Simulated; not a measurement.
# Relaxing random alloy of the tetragonal HfO2 with Si on Hf sites line, x = 0.125 (96 atoms), part 2 of 2

How does random alloy of the tetragonal HfO2 with Si on Hf sites line, x = 0.125 (96 atoms) relax, and what do bonds, charges and levels look like afterwards?

Kohn-Sham DFT, PBE, PAW (set soft_2), plane waves.

The cell: 28 Hf, 64 O and 4 Si. The host structure and its lattice constant were typed by rule, without a check against the phase diagram. Spin–orbit coupling is left out.

So far. Step 3 (Cell and atoms relaxed): The relaxation changed the energy by -178 meV/atom, and atoms moved by 0.48 Å r.m.s., 0.90 Å at most.

## 5. Single point at the relaxed geometry

The electronic structure is read at the final geometry, in a run of its own.

input.yaml

```yaml
crystal:
  lattice:
    - [10.20235, -0.0321, -0.11825]
    - [-0.0321, 10.21012, -0.85718]
    - [-0.12181, -0.883, 10.76608]
  atoms:
    - { symbol: Hf, position: [0.2271, 0.35878, 0.1453] }
    - { symbol: Hf, position: [0.2657, 0.13199, 0.35678] }
    - { symbol: O, position: [0.08258, 0.97557, 0.05595] }
    - { symbol: O, position: [0.14344, 0.96574, 0.30416] }
    [... 86 atom lines left out ...]
    - { symbol: Hf, position: [0.47934, 0.63878, 0.6045] }
    - { symbol: Hf, position: [0.5269, 0.8682, 0.89361] }
    - { symbol: O, position: [0.8825, 0.74944, 0.55091] }
    - { symbol: O, position: [0.84508, 0.79797, 0.81074] }
    - { symbol: O, position: [0.63089, 0.72476, 0.98825] }
    - { symbol: O, position: [0.61513, 0.72922, 0.74035] }
kpoints:
  mp_grid: { grid: [2, 2, 2] }
hamiltonian:
  xc: pbe
scf:
  occupations: { method: fermi_dirac, width: 0.025 }
output:
  forces: true
  stress: true
  populations: true
  dos:
    method: { smearing: { sigma: 0.08 } }
    de: 0.05
    projected: { site_lists: { Hf: [Hf], O: [O], Si: [Si] } }
  eigenvalues: true
  write_density: true
  write_potential: true
  volumetric_format: npy
```

Launch:

```sh
$ dft run input.yaml --threads 5 --pin off --max-ram 76800MiB --backend cuda --events-out ev --progress --plain --runs-dir out
```

It took 13 s on 1 × NVIDIA H100 80GB HBM3 with 5 threads of AMD EPYC 7R13 (Zen 3), shared host; peak memory 2.6 GiB; 23 s of CPU time.

That memory is the host's; the program planned up to 20.1 GiB on the GPU.

Read from the output:

```yaml
free_energy: -479215.3081 eV
free_energy_per_atom: -4991.8261 eV/atom
scf_cycles: 9
pressure: -0.02982 GPa
r_m_s_force_component: 0.00411 eV/Å
longest_force: 0.01692 eV/Å
fermi_energy: 15.06 eV
spacing_of_highest_filled_and_lowest_empty_level: 4.071 eV
spilling_of_the_projection: 0.003079
```

Löwdin charges by element and coordination (they lack the spilled electrons, 0.036 e an atom on average):

```csv
element,coordination,atoms,mean charge (e),spread,least,most
Hf,all,28,1.44,0.0168,1.40,1.48
Hf,6,4,1.43,0.0088,1.43,1.45
Hf,7,24,1.44,0.0174,1.40,1.48
O,all,64,-0.675,0.0326,-0.741,-0.615
O,3,43,-0.667,0.0353,-0.741,-0.615
O,4,21,-0.692,0.017,-0.734,-0.670
Si,all,4,1.59,0.0176,1.56,1.61
Si,5,3,1.60,0.0075,1.59,1.61
Si,6,1,1.56,0,1.56,1.56
```

States in the cell by windows of 1 eV, zero at the Fermi level; the larger projections on atomic orbitals stand beside the total:

```csv
from (eV),to (eV),total,O p,Hf d,Hf f
-18,-17,2.4,0.0,0.1,0.0
-17,-13,0.0,0.0,0.0,0.0
-13,-12,391.9,1.4,0.2,389.8
-12,-10,0.0,0.0,0.0,0.0
-10,-9,3.1,1.9,0.2,0.0
-9,-8,4.9,3.0,0.3,0.0
-8,-7,22.0,15.2,3.8,0.1
-7,-6,67.3,48.1,14.1,0.2
-6,-5,69.2,53.3,11.7,0.3
-5,-4,73.2,60.6,8.9,0.3
-4,-3,91.5,81.5,6.7,0.4
-3,-2,52.4,49.2,2.0,0.1
-2,-1,0.5,0.5,0.0,0.0
-1,1,0.0,0.0,0.0,0.0
1,2,0.1,0.0,0.1,0.0
2,3,36.0,4.2,28.8,0.0
3,4,62.1,7.3,48.9,0.0
4,5,57.6,7.7,40.7,0.0
```

Between -26 and -18 eV lie 126 more states.

The stored curve holds about 904 of the 1128 electrons; the rest, give or take the few that broadening carries across the Fermi level, lie in deeper levels below its range.

The levels nearest the highest filled one (over half full), pooled over k-points and spins:

```csv
level less the highest filled one (eV),occupation
-0.0243,2
-0.0222,2
-0.0131,2
-0.0095,2
-0.0017,2
0,2
4.07,0
4.09,0
4.12,0
4.13,0
4.17,0
4.19,0
```

Valence density in the ac plane at fractional y = 0.130, with atoms of Hf and Si within 0.2 Å of it. It is the smooth field of the valence electrons, not physical close to the nuclei.

Values in e/Å³, 13 rows by 16 columns, each cell a mean:
```
 0  0  0  0  1  1  0  0  0  0  0  0  0  1  1  0
 0  0  0  2 17  9  0  0  0  0  0  0  0  1  0  0
 0  0  0  1  8  4  0  0  0  0  0  0  0  0  0  0
 0  0  0  0  0  0  0  0  0  0  1  1  0  0  0  0
 9  1  0  0  0  0  1 12 11  1  1  0  0  0  2 15
 7  0  0  0  0  0  1 11 10  1  0  0  0  0  1 11
 0  0  0  0  0  0  0  0  0  0  0  0  0  0  0  0
 0  0  0  3  8  2  0  0  0  0  0  3  8  2  0  0
 0  0  0  7 21  4  0  0  0  0  0  7 22  5  0  0
 0  0  0  1  1  0  0  0  0  0  0  1  1  0  0  0
 1  0  0  0  0  0  1  5  2  0  0  0  0  0  1  3
 8  0  0  0  0  0  4 22 10  0  0  0  0  0  4 22
 2  0  0  0  0  0  1  3  1  0  0  0  0  0  1  4
```
Columns run along a (10.2 Å), rows up along c (10.8 Å). Atoms in or near the plane, at fractional coordinates: Hf at (0.27, 0.36), Hf at (0.97, 0.10), Hf at (0.29, 0.86), Hf at (0.98, 0.61), Hf at (0.77, 0.35), Hf at (0.47, 0.11), Si at (0.76, 0.83), Hf at (0.49, 0.61).

Electrostatic potential energy in the ac plane at fractional y = 0.130, with atoms of Hf and Si within 0.2 Å of it. With pseudopotentials it is smooth inside the atoms' cores, unlike the true potential.

Ten even steps from '_' (-28 eV) to '@' (19 eV), each cell a mean:
```
@@@@@@@@@@@@%%%%##%%%%@@@@@@@@@@@@@@@@@@@@@@@@@@@@##%%%%%%
@@@@@@@@@@%%**==----**%%@@@@@@@@@@@@@@@@@@%%%%%%%%**##@@@@
@@@@@@@@@@##--______::**%%@@@@@@@@@@@@%%**--::==##%%@@@@@@
@@@@@@@@%%**::__..__..**%%@@@@@@@@@@@@##::______++%%@@@@@@
@@@@@@@@@@##==..__..==##%%@@@@@@@@@@@@##::______++%%@@@@@@
@@@@@@@@@@%%##**++**##%%@@@@@@@@@@@@@@%%**----==##@@@@@@@@
##%%@@@@@@@@@@@@%%%%%%%%%%%%####%%@@%%##%%%%%%%%@@@@%%####
::++##@@@@@@@@@@@@@@@@%%**--::--**%%%%##%%@@@@@@@@%%**--..
__..**%%@@@@@@@@@@@@%%**::______::##%%@@@@@@@@@@%%##--____
__..++%%@@@@@@@@@@@@%%**..__..__::**%%@@@@@@@@@@%%**::__..
..==##@@@@@@@@@@@@@@@@##==..__..++##@@@@@@@@@@@@@@%%++::..
##%%@@@@@@@@@@@@@@@@@@%%##******%%@@@@@@@@@@@@@@@@@@%%##**
@@@@@@@@@@@@%%####%%%%@@@@@@%%@@@@@@@@@@%%%%##%%%%@@@@@@@@
@@@@@@@@%%##==::::==##%%@@@@@@@@@@@@@@%%**==----**%%@@@@@@
@@@@@@@@%%==________++%%@@@@@@@@@@@@%%##::______::**%%@@@@
@@@@@@@@##==__....__==##@@@@@@@@@@@@%%**..__..__..**%%@@@@
@@@@@@@@%%**::____::**%%@@@@@@@@@@@@@@##--..__..==##%%@@@@
@@@@@@@@@@%%##****##%%@@@@@@@@@@@@@@@@%%##**++**##%%@@@@@@
%%%%@@@@@@@@@@%%%%@@@@%%%%######%%@@@@@@@@%%%%%%@@@@%%%%##
==##%%@@@@@@@@@@@@@@%%##==::::==##%%@@@@@@@@@@@@@@%%**==--
__--##@@@@@@@@@@@@@@%%==________==%%@@@@@@@@@@@@%%**::____
__::##@@@@@@@@@@@@@@##==________==%%@@@@@@@@@@@@%%++..__..
..++##@@@@@@@@@@@@@@%%**--....--**%%@@@@@@@@@@@@%%##--..__
**##@@@@@@@@@@@@@@@@@@%%##****##%%@@@@@@@@@@@@@@@@%%##++++
```
Columns run along a (10.2 Å; values clipped at the 3rd and 97th percentile), rows up along c (10.8 Å). Atoms in or near the plane, at fractional coordinates: Hf at (0.27, 0.36), Hf at (0.97, 0.10), Hf at (0.29, 0.86), Hf at (0.98, 0.61), Hf at (0.77, 0.35), Hf at (0.47, 0.11), Si at (0.76, 0.83), Hf at (0.49, 0.61).

Mean Löwdin charges: Hf +1.44, O -0.68, Si +1.59 e (they miss 0.31 % of the electrons, so they add up to more than the cell's charge). The largest share in the top eV of filled states is O p (95 % of the projected weight), and in the lowest eV of empty states Hf d (82 % of the projected weight).

A closer look about Hf55, which has 6 bonded neighbours where the commonest count for Hf is 7: 13 atoms, nearest first, numbered in the order of the input, with positions taken from that point.

```csv
atom,x,y,z,distance (Å),bonds,Löwdin charge (e)
Hf55,0.00,0.00,0.00,0.00,6,1.43
O6,-1.40,-1.11,0.86,1.99,3,-0.64
O9,-0.96,1.51,-1.02,2.06,3,-0.68
O51,1.31,-1.57,-0.38,2.08,3,-0.64
O60,1.53,0.96,1.07,2.09,4,-0.70
O17,-0.72,-0.92,-1.79,2.13,3,-0.62
O10,-1.02,1.32,1.63,2.33,4,-0.68
O71,1.92,1.37,-1.95,3.06,3,-0.74
Hf92,0.60,-2.44,-2.13,3.29,7,1.44
O52,1.70,-1.71,2.26,3.30,3,-0.64
Hf14,-1.85,0.44,-2.73,3.33,7,1.46
Hf2,-2.13,-0.14,2.66,3.41,7,1.45
Hf1,-2.51,2.36,0.20,3.45,7,1.43
```

The column of bonds counts only the pairs O-Hf within 2.82 Å, O-Si within 2.16 Å; other neighbours, such as metal atoms beside each other in a compound, aren't counted, and periodic images can show an atom twice.

## 6. K-mesh 3×3×3

Large cells are often run on few k-points; this run checks whether the reference had enough.

Changes to input.yaml since step 5:

```diff
@@ -8,3 +8,3 @@
 kpoints:
-  mp_grid: { grid: [2, 2, 2] }
+  mp_grid: { grid: [3, 3, 3] }
 hamiltonian:
@@ -22,4 +22 @@
   eigenvalues: true
-  write_density: true
-  write_potential: true
-  volumetric_format: npy
```

The job ended after 17 s (1 × NVIDIA H100 80GB HBM3 with 5 threads; peak memory 2.7 GiB; 54 s of CPU time).

That memory is the host's; the program planned up to 32.3 GiB on the GPU.

Geometry and reference: those of the single point at the relaxed geometry.

Forces differ from those of the single point at the relaxed geometry by 0.053 meV/Å r.m.s.

## 7. Coarser k-mesh (Γ alone)

 Besides, the k-mesh goes from 2×2×2 to 1×1×1.

Changes to input.yaml since step 6:

```diff
@@ -8,3 +8,3 @@
 kpoints:
-  mp_grid: { grid: [3, 3, 3] }
+  mp_grid: { grid: [1, 1, 1] }
 hamiltonian:
```

Elapsed: 4.2 s, on 1 × NVIDIA H100 80GB HBM3 with 5 threads; peak memory 1.2 GiB.

That memory is the host's; the program planned up to 4.6 GiB on the GPU.

Geometry and reference: those of the single point at the relaxed geometry.

Forces differ from those of the single point at the relaxed geometry by 8.7 meV/Å r.m.s.; the energy by +2.6 meV/atom and the gap by -0.0053 eV.

## 8. Functional HSE06

HSE06 mixes in a quarter of exact exchange at short range, which counters self-interaction, at a higher cost.

This step: Kohn-Sham DFT, HSE06, PAW (set soft_2), plane waves.

Changes to input.yaml since step 7:

```diff
@@ -10,3 +10,3 @@
 hamiltonian:
-  xc: pbe
+  xc: hse06
 scf:
```

It took 59 s on 1 × NVIDIA H100 80GB HBM3 with 5 threads; peak memory 5.2 GiB.

That memory is the host's; the program planned up to 5.6 GiB on the GPU.

The program notes that the exchange threshold is loose for the stress and the SCF threshold is loose for the stress.

Geometry and reference: those of the coarser k-mesh.

Forces differ from the reference by 95 meV/Å r.m.s.; the pressure by -5.8 GPa and the gap by +1.6 eV. It took 14 times the reference's time.

The run gave:

```
free energy                                      : -479220.1066 eV
free energy per atom                             : -4991.8761 eV/atom
SCF cycles                                       : 21
pressure                                         : -5.821 GPa
r.m.s. force component                           : 0.09726 eV/Å
longest force                                    : 0.2756 eV/Å
Fermi energy                                     : 14.76 eV
gap (highest filled to lowest empty level) : 5.698 eV
spilling of the projection                       : 0.003405
```

Length of the force by element and coordination:

```csv
element,coordination,atoms,mean length of the force (eV/Å),spread,least,most
Hf,all,28,0.160,0.057,0.0622,0.263
Hf,6,4,0.118,0.0349,0.0669,0.160
Hf,7,24,0.167,0.057,0.0622,0.263
O,all,64,0.159,0.055,0.0625,0.276
O,3,43,0.169,0.0529,0.0861,0.276
O,4,21,0.138,0.0532,0.0625,0.264
Si,all,4,0.152,0.0369,0.101,0.195
Si,5,3,0.138,0.0317,0.101,0.178
Si,6,1,0.195,0,0.195,0.195
```

Löwdin charges by element and coordination (they lack the spilled electrons, 0.040 e an atom on average):

```csv
element,coordination,atoms,mean charge (e),spread,least,most
Hf,all,28,1.59,0.0184,1.55,1.63
Hf,6,4,1.58,0.0098,1.57,1.60
Hf,7,24,1.59,0.0192,1.55,1.63
O,all,64,-0.738,0.029,-0.793,-0.682
O,3,43,-0.729,0.0303,-0.793,-0.682
O,4,21,-0.755,0.015,-0.789,-0.735
Si,all,4,1.65,0.0173,1.63,1.67
Si,5,3,1.66,0.0058,1.66,1.67
Si,6,1,1.63,0,1.63,1.63
```

States in the cell by windows of 1 eV, zero at the Fermi level; the larger projections on atomic orbitals stand beside the total:

```csv
from (eV),to (eV),total,O p,Hf d
-14,-11,0.0,0.0,0.0
-11,-10,4.1,2.6,0.3
-10,-9,3.9,2.5,0.2
-9,-8,27.4,19.5,4.5
-8,-7,66.7,49.0,13.2
-7,-6,62.5,48.7,9.8
-6,-5,70.7,59.6,7.7
-5,-4,82.6,73.6,6.1
-4,-3,62.3,58.5,2.3
-3,-2,3.9,3.7,0.1
-2,2,0.0,0.0,0.0
2,3,2.4,0.2,1.9
3,4,40.4,4.0,32.4
4,5,57.3,5.8,45.5
```

Between -26 and -14 eV lie 520 more states.

The stored curve holds about 904 of the 1128 electrons; the rest, give or take the few that broadening carries across the Fermi level, lie in deeper levels below its range.

The levels nearest the highest filled one (over half full), pooled over k-points and spins:

```csv
level less the highest filled one (eV),occupation
-0.486,2
-0.398,2
-0.384,2
-0.244,2
-0.123,2
0,2
5.70,0
5.89,0
5.91,0
6.02,0
6.13,0
6.17,0
```

## 9. Functional r2SCAN (500 eV)

The meta-GGA r2SCAN uses the kinetic energy density as well as the density and its gradient. Besides, the cutoff goes from 420 to 500 eV.

This step: Kohn-Sham DFT, r2SCAN, PAW (set soft_2), plane waves.

Changes to input.yaml since step 8:

```diff
@@ -8,5 +8,5 @@
 kpoints:
-  mp_grid: { grid: [1, 1, 1] }
+  mp_grid: { grid: [2, 2, 2] }
 hamiltonian:
-  xc: hse06
+  xc: r2scan
 scf:
```

Wall time 12 s (1 × NVIDIA H100 80GB HBM3 with 5 threads); peak memory 3.1 GiB.

That memory is the host's; the program planned up to 22.2 GiB on the GPU.

Geometry and reference: those of the single point at the relaxed geometry.

Forces differ from those of the single point at the relaxed geometry by 61 meV/Å r.m.s.; the pressure by -5.7 GPa and the gap by +0.50 eV.

## 10. Functional PBEsol

PBEsol restores the gradient expansion of exchange for slowly varying densities and usually gives shorter bonds in solids than PBE.

This step: Kohn-Sham DFT, PBEsol, PAW (set soft_2), plane waves.

Changes to input.yaml since step 9:

```diff
@@ -10,3 +10,3 @@
 hamiltonian:
-  xc: r2scan
+  xc: pbesol
 scf:
```

It took 7.8 s on 1 × NVIDIA H100 80GB HBM3 with 5 threads; peak memory 2.6 GiB; 17 s of CPU time.

That memory is the host's; the program planned up to 20.1 GiB on the GPU.

Geometry and reference: those of the single point at the relaxed geometry.

Forces differ from those of the single point at the relaxed geometry by 49 meV/Å r.m.s.; the pressure by -6.9 GPa and the gap by -0.091 eV.

## 11. Cost against change

Each row is set against the single point at the relaxed geometry (Kohn-Sham DFT, PBE, PAW (set soft_2), plane waves; r.m.s. force component 0.00411 eV/Å). Energies are set beside the reference only for runs with its functional, potentials and electron count. Times are for 1 × NVIDIA H100 80GB HBM3 with 5 threads of AMD EPYC 7R13 (Zen 3), shared host. The reference's time includes grids, which some other runs skip.

```csv
run,"Δ force, r.m.s. (meV/Å)",Δ energy (meV/atom),Δ pressure (GPa),Δ gap (eV),cycles,time,host memory (GiB),planned on the GPU (GiB)
reference,-,-,-,-,9,13 s,2.6,20
k-mesh 3×3×3,0.053,-0.0336,0.0011,0,9,17 s,2.7,32
coarser k-mesh (Γ alone),8.66,2.62,0.0086,-0.0053,9,4.2 s,1.2,4.6
functional r2SCAN (500 eV),61.0,-,-5.71,0.495,10,12 s,3.1,22
functional PBEsol,48.7,-,-6.86,-0.0914,10,7.8 s,2.6,20
```

## 12. Results

```json
{
 "energy change in the relaxation": "-177.9 meV/atom",
 "r.m.s. displacement": "0.481 Å",
 "largest displacement": "0.904 Å",
 "free energy per atom": "-4991.8261 eV/atom",
 "density": "9.147 g/cm³",
 "pressure": "-0.02982 GPa",
 "r.m.s. force component": "0.00411 eV/Å",
 "gap (highest filled to lowest empty level)": "4.071 eV",
 "wall time of the 8 DFT runs": "4.1 min"
}
```

**Reading.** Relaxation lowers the energy by 178 meV/atom and moves atoms by 0.48 Å r.m.s.; the r.m.s. force component goes from 0.77 to 0.0041 eV/Å. Displacements are taken in the final cell, so they leave out its strain. By the final cutoffs 32 of 240 bonded pairs parted and 5 joined. The cell grew by 6.0 % in volume. First to last step the energy falls by 17.079 eV, across changes of basis; the largest move, 0.90 Å, is that of O65. The O-Si bonds change most in mean length: from 2.062 Å (spread 0.024) to 1.811 Å (spread 0.061), and their number from 16 to 21. With the cutoffs above, 86 % of Hf atoms have 7, 67 % of O atoms have 3 and 75 % of Si atoms have 5 bonded neighbours. The highest filled and lowest empty levels differ by 4.07 eV (on the run's k-points); a semilocal functional tends to put such gaps too low.

Among the changes of functional, dispersion, potentials or spin set against this reference, functional r2SCAN (500 eV) moves the forces most, by 61 meV/Å r.m.s.

[Logs are printed without paths, hosts, clocks, repeated set-up lines and the standing remarks that a program may print on its own settings, such as how far it seeks lower states.]

[Hosts, paths, dates, database ids (printed as entryN), source tags and the programs' standing remarks are cut or masked in the printed files.]
